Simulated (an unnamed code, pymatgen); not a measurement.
# Indexing a powder pattern

Radiation: Cu Kα (mean) X-rays, λ = 1.54184 Å. One phase. It contains Ba, Sn, Sc and H. Its calculated density is 5.16 g/cm³.

Calculated pattern (pymatgen): kinematic powder X-ray diffraction, neutral independent atoms without anomalous dispersion, Lorentz-polarisation factor of an unpolarised beam without monochromator, isotropic B of 0.78 Å² (Ba), 0.6 Å² (Sn), 1.14 Å² (Sc) and 1.59 Å² (H). The library's third form-factor coefficient of Sn was corrected from 2.118 to 2.78. Listed are lines of intensity 0.5 or more between 5° and 60°.

| 2θ (°) | d (Å) | I |
| --- | --- | --- |
| 19.545 | 4.5420 | 0.9 |
| 20.636 | 4.3041 | 13.8 |
| 28.572 | 3.1242 | 100.0 |
| 36.146 | 2.4850 | 46.2 |
| 39.689 | 2.2710 | 11.6 |
| 41.419 | 2.1800 | 0.7 |
| 41.982 | 2.1521 | 2.3 |
| 45.141 | 2.0085 | 3.7 |
| 46.707 | 1.9448 | 24.0 |
| 54.757 | 1.6764 | 25.0 |
| 56.573 | 1.6268 | 1.9 |
| 59.144 | 1.5621 | 1.6 |

**Task.** Index the lines, give the cell and say what the absences tell of the space group.

The lines index on hexagonal axes, where 1/d² = 4(h² + hk + k²)/(3a²) + l²/c². Least squares over the listed lines gives 4/(3a²) = 0.053979 and 1/c² = 0.048475 Å⁻².

```
2θ (°)  1/d² obs  hkl  1/d² calc
19.545   0.04848  001    0.04847
20.636   0.05398  100    0.05398
28.572   0.10246  101    0.10245
36.146   0.16194  110    0.16194
39.689   0.19390  002    0.19390
41.419   0.21042  111    0.21041
41.982   0.21592  200    0.21592
45.141   0.24788  102    0.24788
46.707   0.26440  201    0.26439
54.757   0.35583  112    0.35584
56.573   0.37785  210    0.37785
59.144   0.40981  202    0.40982
```

Cell: a = 4.9700 Å, c = 4.5419 Å; volume 97.2 Å³.

In the true structure no condition holds for general hkl: the lattice is primitive. The space group sets no further condition on zones or rows. Absences alone leave P3, P-3, P312, P321, P3m1, P31m, P-31m, P-3m1, P6, P-6, P6/m, P622, P6mm, P-6m2, P-62m and P6/mmm; intensities must choose among them.

The cell's mass is ρV/1.6605 = 302 u, which 1 × BaScSnH (302.00 u each) matches.

The pattern was computed from this structure, BaScSnH, P-6m2 (no. 187):

```csv
site,atom,x,y,z
1b,Ba,0,0,1/2
1c,Sn,1/3,2/3,0
1e,Sc,2/3,1/3,0
1f,H,2/3,1/3,1/2
```

A made-up structure: cell and coordinates come from a PBEsol relaxation of a made-up starting structure.

Measured cost of the runs behind these results (BaScSnH), all on 4 threads of Arm Neoverse V2, shared host:

| program | run | level | atoms | k-mesh | cutoff | wall time |
| --- | --- | --- | --- | --- | --- | --- |
| pymatgen | X-ray powder pattern | – | – | – | – | 1.2 s |
| unnamed code | cell relaxation | PBEsol | 4 | 7×7×5 | 420 eV | 18 s |

[Logs are printed without paths, hosts, clocks, repeated set-up lines and the standing remarks that a program may print on its own settings, such as how far it seeks lower states.]

[A formula made up here can match a known compound.]
